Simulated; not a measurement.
Entries from a set of simulations; values are calculated unless marked as measured. Some values are withheld and marked by numbers in brackets.

```xyz
6
Lattice="4.053 0.000 0.000 0.000 4.053 0.000 0.000 0.000 7.903" Properties=species:S:1:pos:R:3 pbc="T T T" subject="CsNaLi2S2 (built on the sites of a database entry of NaLiS): phonons and vibrational spectra" method="DFT LDA, scalar-relativistic, plane waves, PAW" program="unnamed code" settings_of_one_run="cutoff 420 eV, 8×8×4 k-mesh, 2×2×2 q-mesh, fixed occupations" cost="2 runs, 5 min in all on 8 threads of Arm Neoverse V2, shared host (the runs of this entry)" notes="The structure was built from a prototype and need not be the compound’s stable phase. The program’s warnings: phonon interpolation lacks quadrupole term. The program warns that the interpolation holds no quadrupole term, so branches close to Γ can be off in this crystal. Spin-orbit coupling is left out, which can matter for the heavy elements here. The starting cell was built on a prototype and not taken from a measurement, so the phase need not exist. The q mesh stands for a supercell only 8.1 Å across, so branches between the solved wavevectors are rough. These are harmonic frequencies at zero temperature: anharmonic shifts, linewidths and thermal expansion are left out." space_group_within_0p01_a="P4mm" volume_per_atom="21.6 Å³" gap_on_the_k_mesh="2.21 eV" highest_optical_mode_at_the_zone_centre_no_lo_to_term="464 cm⁻¹" top_of_the_zone_centre_spectrum_with_the_field="[1]" lowest_optical_zone_centre_mode="77.9 cm⁻¹" mean_high_frequency_dielectric_constant="4.12" mean_static_dielectric_constant="8.43" largest_born_charge_third_of_the_trace="-2.04 e" lowest_mode_on_the_q_mesh_acoustic_modes_at_gamma_apart="14.8 cm⁻¹" highest_frequency_on_the_path_or_at_a_solved_wavevector="520 cm⁻¹" imaginary_modes_on_the_2x2x2_q_mesh="none"
Cs    2.026    0.000    5.088
Na    0.000    2.026    2.057
Li    2.026    2.026    0.117
Li    0.000    0.000    0.117
S     2.026    0.000    1.605
S     0.000    2.026    6.823
```

Q: Give the missing entries.

[1] top of the zone-centre spectrum with the field (CsNaLi2S2 (built on the sites of a database entry of NaLiS)): 480 cm⁻¹. With the macroscopic field of the longitudinal modes the top of the zone-centre spectrum lies at 480 cm⁻¹, against 464 cm⁻¹ without it.

[Logs are printed without paths, hosts, clocks, repeated set-up lines and the standing remarks that a program may print on its own settings, such as how far it seeks lower states.]

[Hosts, paths, dates, database ids (printed as entryN), source tags and the programs' standing remarks are cut or masked in the printed files.]
